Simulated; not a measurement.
# Phonon-limited resistivity of NbInAu in the AlB2 type

Aim: how strongly do electrons couple to phonons in NbInAu in the AlB2 type, and what resistivity does that give?

Program: an electronic-structure code. Level of theory: DFT PBE, scalar-relativistic, plane waves, PAW; PAW set soft_1. Results are calculated unless marked as measured.

The structure was built from a prototype and need not be the compound's stable phase.

## (1) Starting point

Symmetry: P-6m2, No. 187, hexagonal system. The conventional cell has a = 4.064 Å, b = 4.064 Å, c = 4.267 Å, α = 90.00°, β = 90.00°, γ = 120.00°. Nb has 6 In at 3.17 Å and 6 Au at 3.17 Å nearest. Nearest to In lie 3 Au at 2.35 Å and 6 Nb at 3.17 Å. Au has 3 In at 2.35 Å and 6 Nb at 3.17 Å nearest. Farther neighbours are not listed.

Structure file:

```cif
data_structure
_symmetry_space_group_name_H-M 'P-6m2'
_symmetry_Int_Tables_number 187
_cell_length_a 4.0643
_cell_length_b 4.0643
_cell_length_c 4.2675
_cell_angle_alpha 90.000
_cell_angle_beta 90.000
_cell_angle_gamma 120.000
_cell_volume 61.05
loop_
_atom_site_label
_atom_site_type_symbol
_atom_site_symmetry_multiplicity
_atom_site_Wyckoff_symbol
_atom_site_fract_x
_atom_site_fract_y
_atom_site_fract_z
_atom_site_occupancy
Nb1 Nb 1 a 0.00000 0.00000 0.00000 1
In1 In 1 d 0.33333 0.66667 0.50000 1
Au1 Au 1 f 0.66667 0.33333 0.50000 1
```

## (2) Rough relaxation

The start is far from rest, so a relaxation with loose thresholds does the first part.

Input file input.yaml:

```yaml
crystal:
  lattice:
    - [4.06428, 0.0, 0.0]
    - [-2.03214, 3.51977, 0.0]
    - [0.0, 0.0, 4.26749]
  atoms:
    - { symbol: Nb, position: [0.0, 0.0, 0.0] }
    - { symbol: In, position: [0.33333333, 0.66666667, 0.5] }
    - { symbol: Au, position: [0.66666667, 0.33333333, 0.5] }
kpoints:
  mp_grid: { grid: [6, 6, 6] }
hamiltonian:
  xc: pbe
  pseudopotentials: { kind: paw, paw: { folder: soft_1 } }
scf:
  occupations: { method: gaussian, width: 0.1 }
output:
  forces: true
  stress: true
  eigenvalues: true
relax:
  adjacent_minimum: "off"
  f_tol: 0.05
  max_steps: 80
  cell: { stress_tol: 0.5 }
```

Command:

```console
> dft run input.yaml --threads 4 --pin off --max-ram 12288MiB --backend cpu --events-out ev --progress --plain --runs-dir out
```

Numbers of over 12 decimals in the logs are rounded to 6 here.

The log of the run:

```text
The last accepted step is kept in <dir> (removed where the run ends without a failure and the disk answers)
Engine: dft, aarch64-unknown-linux-gnu
Pseudopotentials: kind: paw
Pseudopotential: Nb, paw, valence charge 13, recommended cutoff 420 eV (normal), soft_1/Nb.paw
Pseudopotential: In, paw, valence charge 13, recommended cutoff 420 eV (normal), soft_1/In.paw
Pseudopotential: Au, paw, valence charge 19, recommended cutoff 420 eV (normal), soft_1/Au.paw
Functional definition: PBE
  parameter kappa = 0.804
  parameter beta = 0.066725
  exchange = pbe_x(kappa = kappa, mu = beta*pi^2/3)
  correlation = pbe_c(beta = beta)
Crystal: 3 atoms, lattice volume = 61.048 Å³
Basis set: ecut = 420 eV, 1203 PW (Γ), exchange–correlation on 60×60×60 points (8 copies of the dense FFT grid, shifted against one another)
Bands: 27, of which v1, the nominal top of the filled ones, is band 23 counted from 1 (22 counted from 0)
Symmetry: 12 space group operations
Space group: P-6m2 (ITA 187), of the structure as read, at distance tolerance 3.9e-5 Å
k-points: 28 of 216 (time reversal used)
Non-local potential: Nb, projectors of the file, l = 0: 3, l = 1: 2, l = 2: 2, l = 3: 1
Non-local potential: In, projectors of the file, l = 0: 2, l = 1: 2, l = 2: 2, l = 3: 1
Non-local potential: Au, projectors of the file, l = 0: 3, l = 1: 2, l = 2: 2, l = 3: 1
PAW form: soft (Blöchl's): semilocal exchange-correlation on the pseudo side does not see the compensation charge
PAW one-centre angular grid: Nb, 590 points (default); XC on 64 Gauss nodes
PAW one-centre angular grid: In, 590 points (default); XC on 64 Gauss nodes
PAW one-centre angular grid: Au, 590 points (default); XC on 64 Gauss nodes
Initial density: superposition of atomic densities (chi_scale 0.1, normalization cell, long waves kept (reshape's long-wave potential 0.00 eV rms))
Initial wavefunctions: pseudopotential atomic-orbital guess
Functional: x = pbe(κ = 0.804, μ = 0.219515), c = pbe(β = 0.066725)
SCF iter   1: F=—  HF=-23304.028461 eV  |F-HF|=—  |Δ(HF+E_count)|=         —  Δρ=1.82e-1  dr2=3.57e1  ethr=3.10e-3  ⟨swp⟩=5.8  Hψ=2934  notcnv=0
preconditioner: auto → Kerker (q_TF=auto, 2.593 Å⁻¹)  [metal: Δε(μ)=0.010 eV  Ē_g=9.274 eV  σ=0.100 eV  W_gap=0.05  n_scr=20 (ndim 8)  ℏωp=25.6 eV  f_vac=0.000  D(μ)=5.22/eV (n_scr^D=70)]
SCF iter   2: F=—  HF=-23300.170639 eV  |F-HF|=—  |Δ(HF+E_count)|=    3.86e0  Δρ=8.89e-2  dr2=9.57e0  ethr=3.10e-3  ⟨swp⟩=2.7  Hψ=1699  notcnv=0  defer=4
SCF iter   3: F=—  HF=-23298.639710 eV  |F-HF|=—  |Δ(HF+E_count)|=    1.53e0  Δρ=2.48e-2  dr2=1.02e0  ethr=3.10e-3  ⟨swp⟩=2.8  Hψ=1313  notcnv=0  defer=2
SCF iter   4: F=—  HF=-23298.426810 eV  |F-HF|=—  |Δ(HF+E_count)|=   2.13e-1  Δρ=4.35e-3  dr2=2.06e-2  ethr=2.27e-3  ⟨swp⟩=2.1  Hψ=1085  notcnv=0  defer=4
SCF iter   5: F=—  HF=-23298.425203 eV  |F-HF|=—  |Δ(HF+E_count)|=   1.61e-3  Δρ=1.33e-3  dr2=2.91e-3  ethr=4.58e-5  ⟨swp⟩=2.1  Hψ=1033  notcnv=0  defer=4
SCF iter   6: F=—  HF=-23298.424458 eV  |F-HF|=—  |Δ(HF+E_count)|=   7.44e-4  Δρ=3.61e-4  dr2=1.61e-4  ethr=6.46e-6  ⟨swp⟩=2.1  Hψ=1017  notcnv=0  defer=4
SCF iter   7: F=—  HF=-23298.424427 eV  |F-HF|=—  |Δ(HF+E_count)|=   3.17e-5  Δρ=1.42e-4  dr2=1.32e-5  ethr=3.57e-7  ⟨swp⟩=2.0  Hψ=1151  notcnv=0  defer=4
SCF iter   8: F=—  HF=-23298.424408 eV  |F-HF|=—  |Δ(HF+E_count)|=   1.85e-5  Δρ=3.89e-5  dr2=1.19e-6  ethr=2.93e-8  ⟨swp⟩=2.0  Hψ=1054  notcnv=0  defer=4
SCF iter   9: F=-23298.424408 eV  HF=-23298.424408 eV  |F-HF|=4.03e-8  |Δ(HF+E_count)|=   1.89e-8  Δρ=9.85e-6  dr2=8.83e-8  ethr=2.22e-10  ⟨swp⟩=4.4  Hψ=3308  notcnv=0
SCF 1 converged in 9 iterations: F = -23298.424408 eV  dr2 = 8.83e-8
  greatest PAW one-centre occupation: 1.000 electrons in one spin orbital (limit 2), on the Au atom at site 2 (counted from 0), in its partial waves of l = 0
relax step   1: F+E_penalty+E_count = -23298.42440812 eV  Δ(F+E_penalty+E_count) = +0.000e0 eV  max|allowed force component| = 2.436e-16 eV/Å  Δτ_max = 0.0000 Å  P = +19.038 GPa  Ω = 61.048 Å³  (9 SCF iters, dr2 threshold 1.00e-7 eV, accepted)
Crystal: 3 atoms, lattice volume = 65.029 Å³
Basis set: ecut = 420 eV, 1255 PW (Γ), exchange–correlation on 60×60×60 points (8 copies of the dense FFT grid, shifted against one another)
Initial density: handed on by an earlier stage of this run
Initial wavefunctions: those handed on with the density
iter 1 solved again at ethr=1.63e-4 eV; its pass at ethr=3.10e-3 eV (dr2=7.33e-2 eV) is discarded
SCF iter   1: F=—  HF=-23299.497831 eV  |F-HF|=—  |Δ(HF+E_count)|=         —  Δρ=7.81e-3  dr2=7.49e-2  ethr=1.63e-4  ⟨swp⟩=1.0  Hψ=4095  notcnv=0
preconditioner: auto → Kerker (q_TF=auto, 2.566 Å⁻¹)  [metal: Δε(μ)=0.038 eV  Ē_g=9.406 eV  σ=0.100 eV  W_gap=0.21  n_scr=20 (ndim 8)  ℏωp=24.8 eV  f_vac=0.000  D(μ)=3.23/eV (n_scr^D=26)]
SCF iter   2: F=—  HF=-23299.484856 eV  |F-HF|=—  |Δ(HF+E_count)|=   1.30e-2  Δρ=3.93e-3  dr2=1.68e-2  ethr=1.63e-4  ⟨swp⟩=1.7  Hψ=841  notcnv=0
SCF iter   3: F=—  HF=-23299.481231 eV  |F-HF|=—  |Δ(HF+E_count)|=   3.63e-3  Δρ=1.54e-3  dr2=3.42e-3  ethr=3.74e-5  ⟨swp⟩=2.1  Hψ=951  notcnv=0
SCF iter   4: F=—  HF=-23299.480248 eV  |F-HF|=—  |Δ(HF+E_count)|=   9.83e-4  Δρ=4.41e-4  dr2=2.58e-4  ethr=7.61e-6  ⟨swp⟩=2.0  Hψ=1011  notcnv=0
SCF iter   5: F=—  HF=-23299.480197 eV  |F-HF|=—  |Δ(HF+E_count)|=   5.04e-5  Δρ=1.59e-4  dr2=2.81e-5  ethr=5.73e-7  ⟨swp⟩=2.1  Hψ=1051  notcnv=0
SCF iter   6: F=—  HF=-23299.480193 eV  |F-HF|=—  |Δ(HF+E_count)|=   4.35e-6  Δρ=4.74e-5  dr2=1.45e-6  ethr=6.23e-8  ⟨swp⟩=2.0  Hψ=1084  notcnv=0
SCF iter   7: F=-23299.480193 eV  HF=-23299.480193 eV  |F-HF|=7.64e-8  |Δ(HF+E_count)|=  6.91e-11  Δρ=1.36e-5  dr2=1.40e-7  ethr=6.67e-10  ⟨swp⟩=5.6  Hψ=3079  notcnv=0
SCF 2 converged in 7 iterations: F = -23299.480193 eV  dr2 = 1.40e-7
relax step   2: F+E_penalty+E_count = -23299.48019278 eV  Δ(F+E_penalty+E_count) = -1.056e0 eV  max|allowed force component| = 1.295e-16 eV/Å  Δτ_max = 0.0000 Å  P = +2.950 GPa  Ω = 65.029 Å³  energy of the carried Pulay correction = -1.010e-3 eV  (7 SCF iters, dr2 threshold 3.00e-7 eV, accepted)
Crystal: 3 atoms, lattice volume = 64.085 Å³
Basis set: ecut = 420 eV, 1243 PW (Γ), exchange–correlation on 60×60×60 points (8 copies of the dense FFT grid, shifted against one another)
iter 1 solved again at ethr=6.52e-5 eV; its pass at ethr=3.10e-3 eV (dr2=2.94e-2 eV) is discarded
SCF iter   1: F=—  HF=-23299.953607 eV  |F-HF|=—  |Δ(HF+E_count)|=         —  Δρ=5.43e-3  dr2=2.93e-2  ethr=6.52e-5  ⟨swp⟩=1.0  Hψ=4121  notcnv=0
preconditioner: auto → Kerker (q_TF=auto, 2.572 Å⁻¹)  [metal: Δε(μ)=0.033 eV  Ē_g=9.325 eV  σ=0.100 eV  W_gap=0.18  n_scr=20 (ndim 8)  ℏωp=25.0 eV  f_vac=0.000  D(μ)=2.53/eV (n_scr^D=20)]
SCF iter   2: F=—  HF=-23299.948551 eV  |F-HF|=—  |Δ(HF+E_count)|=   5.06e-3  Δρ=2.81e-3  dr2=7.17e-3  ethr=6.51e-5  ⟨swp⟩=1.6  Hψ=791  notcnv=0
SCF iter   3: F=—  HF=-23299.946905 eV  |F-HF|=—  |Δ(HF+E_count)|=   1.65e-3  Δρ=1.10e-3  dr2=1.56e-3  ethr=1.59e-5  ⟨swp⟩=2.0  Hψ=860  notcnv=0
SCF iter   4: F=—  HF=-23299.946484 eV  |F-HF|=—  |Δ(HF+E_count)|=   4.21e-4  Δρ=2.92e-4  dr2=7.73e-5  ethr=3.46e-6  ⟨swp⟩=2.0  Hψ=1010  notcnv=0
SCF iter   5: F=—  HF=-23299.946468 eV  |F-HF|=—  |Δ(HF+E_count)|=   1.54e-5  Δρ=8.15e-5  dr2=5.66e-6  ethr=1.72e-7  ⟨swp⟩=2.2  Hψ=981  notcnv=0
SCF iter   6: F=—  HF=-23299.946468 eV  |F-HF|=—  |Δ(HF+E_count)|=   3.80e-7  Δρ=2.62e-5  dr2=5.08e-7  ethr=1.26e-8  ⟨swp⟩=2.1  Hψ=1150  notcnv=0
SCF iter   7: F=-23299.946468 eV  HF=-23299.946468 eV  |F-HF|=2.70e-8  |Δ(HF+E_count)|=   7.96e-9  Δρ=9.06e-6  dr2=6.41e-8  ethr=6.67e-10  ⟨swp⟩=5.1  Hψ=3021  notcnv=0
SCF 3 converged in 7 iterations: F = -23299.946468 eV  dr2 = 6.41e-8
relax step   3: F+E_penalty+E_count = -23299.94646802 eV  Δ(F+E_penalty+E_count) = -4.663e-1 eV  max|allowed force component| = 1.143e-16 eV/Å  Δτ_max = 0.0000 Å  P = +0.579 GPa  Ω = 64.085 Å³  energy of the carried Pulay correction = -8.274e-4 eV  (7 SCF iters, dr2 threshold 3.00e-7 eV, accepted)
[... from here on, the SCF cycles and remarks between the steps are left out ...]
relax step   4: F+E_penalty+E_count = -23300.33993476 eV  Δ(F+E_penalty+E_count) = -3.935e-1 eV  max|allowed force component| = 8.943e-17 eV/Å  Δτ_max = 0.0000 Å  P = -0.252 GPa  Ω = 62.526 Å³  energy of the carried Pulay correction = -4.903e-4 eV  (7 SCF iters, dr2 threshold 3.00e-7 eV, accepted)
relax step   5: F+E_penalty+E_count = -23300.72680656 eV  Δ(F+E_penalty+E_count) = -3.869e-1 eV  max|allowed force component| = 2.629e-16 eV/Å  Δτ_max = 0.0000 Å  P = -0.271 GPa  Ω = 60.701 Å³  energy of the carried Pulay correction = -7.494e-5 eV  (7 SCF iters, dr2 threshold 3.00e-7 eV, accepted)
relax step   6: F+E_penalty+E_count = -23301.04692233 eV  Δ(F+E_penalty+E_count) = -3.201e-1 eV  max|allowed force component| = 3.595e-16 eV/Å  Δτ_max = 0.0000 Å  P = +0.729 GPa  Ω = 58.709 Å³  energy of the carried Pulay correction = +3.979e-4 eV  (7 SCF iters, dr2 threshold 3.00e-7 eV, accepted)
relax step   7: F+E_penalty+E_count = -23301.24008821 eV  Δ(F+E_penalty+E_count) = -1.932e-1 eV  max|allowed force component| = 1.681e-16 eV/Å  Δτ_max = 0.0000 Å  P = +2.427 GPa  Ω = 56.889 Å³  energy of the carried Pulay correction = +8.409e-4 eV  (7 SCF iters, dr2 threshold 3.00e-7 eV, accepted)
relax step   8: F+E_penalty+E_count = -23301.27490747 eV  Δ(F+E_penalty+E_count) = -3.482e-2 eV  max|allowed force component| = 2.930e-17 eV/Å  Δτ_max = 0.0000 Å  P = -1.197 GPa  Ω = 57.824 Å³  energy of the carried Pulay correction = +5.652e-4 eV  (6 SCF iters, dr2 threshold 3.00e-7 eV, accepted)
relax step   9: F+E_penalty+E_count = -23301.27712678 eV  Δ(F+E_penalty+E_count) = -2.219e-3 eV  max|allowed force component| = 4.148e-16 eV/Å  Δτ_max = 0.0000 Å  P = +0.298 GPa  Ω = 57.234 Å³  energy of the carried Pulay correction = +7.239e-4 eV  (5 SCF iters, dr2 threshold 3.00e-7 eV, accepted)
relax step  10: F+E_penalty+E_count = -23301.27735064 eV  Δ(F+E_penalty+E_count) = -2.239e-4 eV  max|allowed force component| = 2.074e-16 eV/Å  Δτ_max = 0.0000 Å  P = +0.003 GPa  Ω = 57.378 Å³  energy of the carried Pulay correction = +6.870e-4 eV  (5 SCF iters, dr2 threshold 3.00e-7 eV, accepted)
relax step  11: F+E_penalty+E_count = -23301.28849364 eV  Δ(F+E_penalty+E_count) = -1.114e-2 eV  max|allowed force component| = 2.074e-16 eV/Å  Δτ_max = 0.0000 Å  P = +0.411 GPa  Ω = 57.378 Å³  stress off target by 6.15e-1 GPa  SCF on the basis re-selected at this cell (its energy is not comparable with the rows above)  (6 SCF iters)
relax step  12: F+E_penalty+E_count = -23301.28901877 eV  Δ(F+E_penalty+E_count) = -5.251e-4 eV  max|allowed force component| = 1.958e-16 eV/Å  Δτ_max = 0.0000 Å  P = +0.036 GPa  Ω = 57.508 Å³  energy of the carried Pulay correction = -3.794e-5 eV  (4 SCF iters, dr2 threshold 3.00e-7 eV, accepted)
iter 1 solved again at ethr=1.18e-8 eV; its pass at ethr=3.10e-3 eV (dr2=5.30e-6 eV) is discarded
SCF iter   1: F=—  HF=-23301.289060 eV  |F-HF|=—  |Δ(HF+E_count)|=         —  Δρ=3.42e-5  dr2=2.25e-7  ethr=1.18e-8  ⟨swp⟩=4.0  Hψ=5070  notcnv=0
preconditioner: auto → Kerker (q_TF=auto, 2.619 Å⁻¹)  [metal: Δε(μ)=0.052 eV  Ē_g=9.787 eV  σ=0.100 eV  W_gap=0.27  n_scr=20 (ndim 8)  ℏωp=26.4 eV  f_vac=0.000  D(μ)=3.56/eV (n_scr^D=32)]
SCF iter   2: F=—  HF=-23301.289059 eV  |F-HF|=—  |Δ(HF+E_count)|=   7.49e-7  Δρ=1.83e-5  dr2=7.77e-8  ethr=5.00e-10  ⟨swp⟩=1.3  Hψ=785  notcnv=0
SCF iter   3: F=—  HF=-23301.289059 eV  |F-HF|=—  |Δ(HF+E_count)|=   4.22e-7  Δρ=3.53e-6  dr2=1.28e-8  ethr=1.73e-10  ⟨swp⟩=1.6  Hψ=794  notcnv=0
SCF iter   4: F=-23301.289059 eV  HF=-23301.289059 eV  |F-HF|=4.15e-9  |Δ(HF+E_count)|=   5.56e-9  Δρ=1.64e-6  dr2=3.24e-10  ethr=6.67e-12  ⟨swp⟩=2.9  Hψ=2588  notcnv=0
SCF 13 converged in 4 iterations: F = -23301.289059 eV  dr2 = 3.24e-10
relax step  13: F+E_penalty+E_count = -23301.28905924 eV  Δ(F+E_penalty+E_count) = -4.047e-5 eV  max|allowed force component| = 1.897e-16 eV/Å  Δτ_max = 0.0000 Å  P = +0.037 GPa  Ω = 57.508 Å³  stress off target by 6.80e-2 GPa  SCF on the basis re-selected at this cell (its energy is not comparable with the rows above)  (4 SCF iters)
basis re-selected at this cell: Δ(F+E_penalty+E_count) = -4.047e-5 eV, ΔP = +0.000 GPa vs the last step (what re-selecting the basis moved, of the pressure what is left beyond the Pulay correction that the steps carried, after the strain that the cell walked since its last selection, with what the two solves' SCF thresholds leave and, on support functions, any second-order correction that the steps lacked; it is no m [...]
SCF converged after 4 iterations
Free energy (F): -23301.289059 eV
Harris-Foulkes:  -23301.289059 eV  (|F-HF|=4.15e-9)
Internal energy: -23301.271268 eV  (E = F + TS)
E sigma→0 (E₀):  -23301.280164 eV
Entropy (-TS):   -0.017791 eV (-5.930 meV/atom)
Fermi energy:    16.923946 eV
--- Per-component energies (eV) ---
  E_band       = -319.730347
  E_kinetic    = 1166.546859
  E_local      = -3583.000530  (includes V_loc(G=0)·N_el)
  E_nonlocal   = 518.160746
  E_hartree    = 1459.896881
  E_xc         = -523.846866
  E_vxc        = -551.557264  (∫ρ·V_xc dr)
  E_paw        = -17022.232467  (= ΣΔE_a)
  E_vpaw       = -789.675766  (= ΣTr[D̂ρ^β])
  E_aug_tail   = 0.001785  (compensation charges beyond the density's cutoff)
  E_ewald      = -5316.797677
  E_smearing   = -0.017791  (= −TS)
  E_closure    = 0.000000  (closes the sum)
  Σ components = -23301.289059   (vs F -23301.289059, Δ=0.00e0)
--- Forces (eV/Å), atoms counted from 1 ---
  atom   1  Nb     0.00000000     0.00000000    -0.00000000
  atom   2  In     0.00000000     0.00000000    -0.00000000
  atom   3  Au     0.00000000    -0.00000000     0.00000000
  max |Σ_I F_I| component: 2.08e-16 eV/Å
--- Stress (GPa, compression-positive) ---
        0.068047      -0.000000      -0.000000
        0.000000       0.068047       0.000000
       -0.000000       0.000000      -0.026342
  P = ⅓ Tr σ = 0.0366 GPa (0.366 kbar)
--- Band table (eV; the first three rows and the last of 28) ---
  k-point 0: bands = [... 19 lower, 14.6722, 14.6722, 15.0316, 17.8053, 18.8214, 18.8214, 20.6807, 20.6807]
  k-point 1: bands = [... 19 lower, 15.3633, 15.3633, 15.7632, 17.8120, 17.8120, 18.0715, 21.3166, 21.9979]
  k-point 2: bands = [... 19 lower, 16.0874, 16.5386, 16.5386, 16.9510, 16.9510, 19.0586, 19.8748, 21.4808]
  k-point 27: bands = [... 19 lower, 14.8034, 15.1241, 15.8565, 16.4469, 18.5859, 18.9518, 19.3070, 19.6066]
--- Relaxed structure (11 steps of the walk, 11 accepted, 2 SCFs on fresh bases) ---
  F+E_penalty+E_count = -23301.28905924 eV   max|allowed force component| = 1.897e-16 eV/Å   (the final SCF, on the basis selected at the relaxed cell)
  cell:  # Å, volume = 57.5079 Å³
    - [4.698943, 0, 0]
    - [-2.349472, 4.069404, -9.060216196334064e-18]
    - [0, -1.0984917625052632e-17, 3.007434]
  atoms:
    - { symbol: Nb, position: [0, 0, 0] }
    - { symbol: In, position: [0.333333, 0.666667, 0.5] }
    - { symbol: Au, position: [0.666667, 0.333333, 0.5] }
```

It took 18 s on 4 threads of Arm Neoverse V1, shared host; peak memory 0.42 GiB.

The steps of the relaxation:

```csv
step,energy less that of the first step (eV),largest force component (eV/Å),pressure (GPa),volume (Å³)
1,0.0000,0.0000,19.04,61.05
2,-1.0558,0.0000,2.95,65.03
3,-1.5221,0.0000,0.58,64.08
4,-1.9155,0.0000,-0.25,62.53
5,-2.3024,0.0000,-0.27,60.70
6,-2.6225,0.0000,0.73,58.71
7,-2.8157,0.0000,2.43,56.89
8,-2.8505,0.0000,-1.20,57.82
9,-2.8527,0.0000,0.30,57.23
10,-2.8529,0.0000,0.00,57.38
11*,-2.8641,0.0000,0.41,57.38
12,-2.8646,0.0000,0.04,57.51
13*,-2.8647,0.0000,0.04,57.51
```

Relaxation steps marked * repeat the geometry before them on a plane-wave basis chosen anew for their cell, so energy and pressure can jump there.

Forces are held to the 12 operations that the run works with; a distortion that breaks them can't arise in this run.

```csv
cell as run,before,after,change
a (Å),4.064,4.699,+15.6 %
b (Å),4.064,4.699,+15.6 %
c (Å),4.267,3.007,-29.5 %
volume (Å³/atom),20.35,19.17,-5.8 %
```

The relaxed structure:

```
Nb In Au
1.0
     4.69894    0.00000    0.00000
    -2.34947    4.06940    0.00000
     0.00000    0.00000    3.00743
Nb In Au
1 1 1
Direct
  0.00000 0.00000 0.00000
  0.33333 0.66667 0.50000
  0.66667 0.33333 0.50000
```

Numbers from this step:

| Quantity | Value |
| --- | --- |
| pressure | 0.03658 GPa |
| volume per atom | 19.17 Å³/atom |
| metallic on mesh | yes |
| gap on the k-mesh | 0 eV |

The largest force is now zero by symmetry and the largest stress component 0.068 GPa.

## (3) Relaxation

Lattice constant and positions set the bands and the force constants, so the cell is relaxed first.

input.yaml, the sections that differ from step 2:

```yaml
crystal:
  lattice:
    - [4.6989433783, 0.0, 0.0]
    - [-2.3494716892, 4.0694043366, 0.0]
    - [0.0, 0.0, 3.0074342169]
  atoms:
    - { symbol: Nb, position: [0.0, 0.0, 0.0] }
    - { symbol: In, position: [0.3333333333, 0.6666666667, 0.5] }
    - { symbol: Au, position: [0.6666666667, 0.3333333333, 0.5] }
kpoints:
  mp_grid: { grid: [9, 9, 10] }
relax:
  adjacent_minimum: "off"
  f_tol: 0.005
  max_steps: 80
  cell: { stress_tol: 0.05 }
# hamiltonian, scf, output: as in step 2
```

The log of the run:

```text
[the first part of the log is left out]
  E_vxc        = -551.482849  (∫ρ·V_xc dr)
  E_paw        = -17022.161983  (= ΣΔE_a)
  E_vpaw       = -789.550302  (= ΣTr[D̂ρ^β])
  E_aug_tail   = 0.001790  (compensation charges beyond the density's cutoff)
  E_ewald      = -5310.443545
  E_smearing   = -0.015168  (= −TS)
  E_closure    = 0.000000  (closes the sum)
  Σ components = -23301.272889   (vs F -23301.272889, Δ=0.00e0)
[...]
--- Stress (GPa, compression-positive) ---
       -0.008158       0.000000       0.000000
        0.000000      -0.008158       0.000000
       -0.000000       0.000000      -0.000073
  P = ⅓ Tr σ = -0.0055 GPa (-0.055 kbar)
--- Band table (eV; the first three rows and the last of 72) ---
[...]
--- Relaxed structure (4 steps of the walk, 4 accepted, 1 SCFs on fresh bases) ---
[...]
cell:  # Å, volume = 57.6613 Å³
    - [4.680734, 2.8755538407713798e-11, 0.0]
    - [-2.340367, 4.053635, 0.0]
    - [0.0, 0.0, 3.038967]
  atoms:
    - { symbol: Nb, position: [0, 0, 0.0] }
    - { symbol: In, position: [0.333333, 0.666667, 0.500000] }
    - { symbol: Au, position: [0.666667, 0.333333, 0.500000] }
```

Elapsed: 16 s, on 4 threads; peak memory 0.49 GiB.

Relaxation path:

```csv
step,energy less that of the first step (eV),largest force component (eV/Å),pressure (GPa),volume (Å³)
1,0.0000,0.0000,0.20,57.51
2,-0.0018,0.0000,-0.71,58.00
3,-0.0030,0.0000,0.39,57.50
4,-0.0032,0.0000,-0.01,57.66
5,-0.0032,0.0000,-0.01,57.66
```

The log counts 1 steps on a newly chosen plane-wave basis, not all of them marked here; energy and pressure can jump at such steps.

```csv
"conventional cell, symmetrised",before,after,change
a (Å),4.699,4.681,-0.4 %
b (Å),4.699,4.681,-0.4 %
c (Å),3.007,3.039,+1.0 %
volume (Å³/atom),19.17,19.22,+0.3 %
```

The relaxed structure:

```xyz
3
Lattice="4.6807 0.0000 0.0000 -2.3404 4.0536 0.0000 0.0000 0.0000 3.0390" Properties=species:S:1:pos:R:3 pbc="T T T"
Nb    0.0000    0.0000    0.0000
In    0.0000    2.7024    1.5195
Au    2.3404    1.3512    1.5195
```

Numbers from this step:

```
pressure        : -0.005463 GPa
volume per atom : 19.22 Å³/atom
```

The largest force is now zero by symmetry and the largest stress component 0.0082 GPa.

(Continued in part 2 of 3.)

[Logs are printed without paths, hosts, clocks, repeated set-up lines and the standing remarks that a program may print on its own settings, such as how far it seeks lower states.]

[Hosts, paths, dates, database ids (printed as entryN), source tags and the programs' standing remarks are cut or masked in the printed files.]
